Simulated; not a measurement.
## Electron–phonon scattering in Li2Re in the C11b ordering

Symmetry: I4/mmm, No. 139, tetragonal system. Conventional cell: a = 2.551 Å, b = 2.551 Å, c = 14.071 Å, α = 90.00°, β = 90.00°, γ = 90.00°. Nearest to Re lie 4 Re at 2.55 Å and 8 Li at 2.83 Å. Nearest to Li lie 4 Li at 2.55 Å and 4 Re at 2.83 Å. Farther neighbours are not listed.

```xyz
3
Lattice="2.5506 0.0000 0.0000 0.0000 2.5506 0.0000 1.2753 1.2753 7.0356" Properties=species:S:1:pos:R:3 pbc="T T T"
Re    0.0000    0.0000    0.0000
Li    2.5505    2.5505    4.8578
Li    1.2753    1.2753    2.1777
```

| Quantity | Value |
| --- | --- |
| method | DFT PBE, scalar-relativistic, plane waves, PAW |
| program | unnamed code |
| settings of one run | cutoff 420 eV, 9×9×9 k-mesh, Methfessel-Paxton occupations, smearing width 0.2 eV, 12×12×12 scattering mesh, 3×3×3 q-mesh |
| cost | 9 runs, 30 min in all on 4 threads of Arm Neoverse V2, shared host (the runs of this entry) |
| notes | The structure was built from a prototype and need not be the compound’s stable phase. The program’s warnings: eigensolver not converged and symmetry narrowed by fft grid. The resistivity is not converged: the component that moves most changes by 70 % between the two finest meshes at 300 K. No spin–orbit coupling, which matters for Re. The structure is a hand-built model. In the run quoted no mode is imaginary at the wavevectors of the 3×3×3 mesh; another run of the session found or stopped at an imaginary mode. Only scattering by harmonic phonons counts; impurities, grain boundaries and thermal expansion are left out. The structure was built by hand as an ordered model, and its stability against other phases was not tested. |
| run | PBE, q 3×3×3, k 9×9×9, scattering 12×12×12 |
| coupling constant λ | 0.364 |
| log mean phonon energy ħω_log | 16.1 meV |
| states at the Fermi level | 0.652 states/eV/spin/cell |
| resistivity at 300 K | 8.71, 8.71, 20.1 μΩ cm (xx, yy, zz) |
| Drude plasma energy | 6.62, 6.62, 4.02 eV (xx, yy, zz) |
| resistivity times mean free path | 8.68, 8.68, 17.5 × 10⁻¹⁶ Ω m² (xx, yy, zz) |
| Hall coefficient at 300 K | 12, 12, 19 (field along x, y, z) × 10⁻¹¹ m³/C |
| change between its two finest scattering meshes | λ 37 %, resistivity at 300 K 70 % |
| time of that run | 13 min |

On the last rung that gave a resistivity at the base settings (q 3×3×3, k 9×9×9, scattering 12×12×12), Li2Re in the C11b ordering has λ = 0.36 and a phonon-limited resistivity of 12.5 μΩ cm at 300 K. The coupling constant from the curve is λ = 0.36; modes below 16.9 meV give half.

[Logs are printed without paths, hosts, clocks, repeated set-up lines and the standing remarks that a program may print on its own settings, such as how far it seeks lower states.]

[Hosts, paths, dates, database ids (printed as entryN), source tags and the programs' standing remarks are cut or masked in the printed files.]
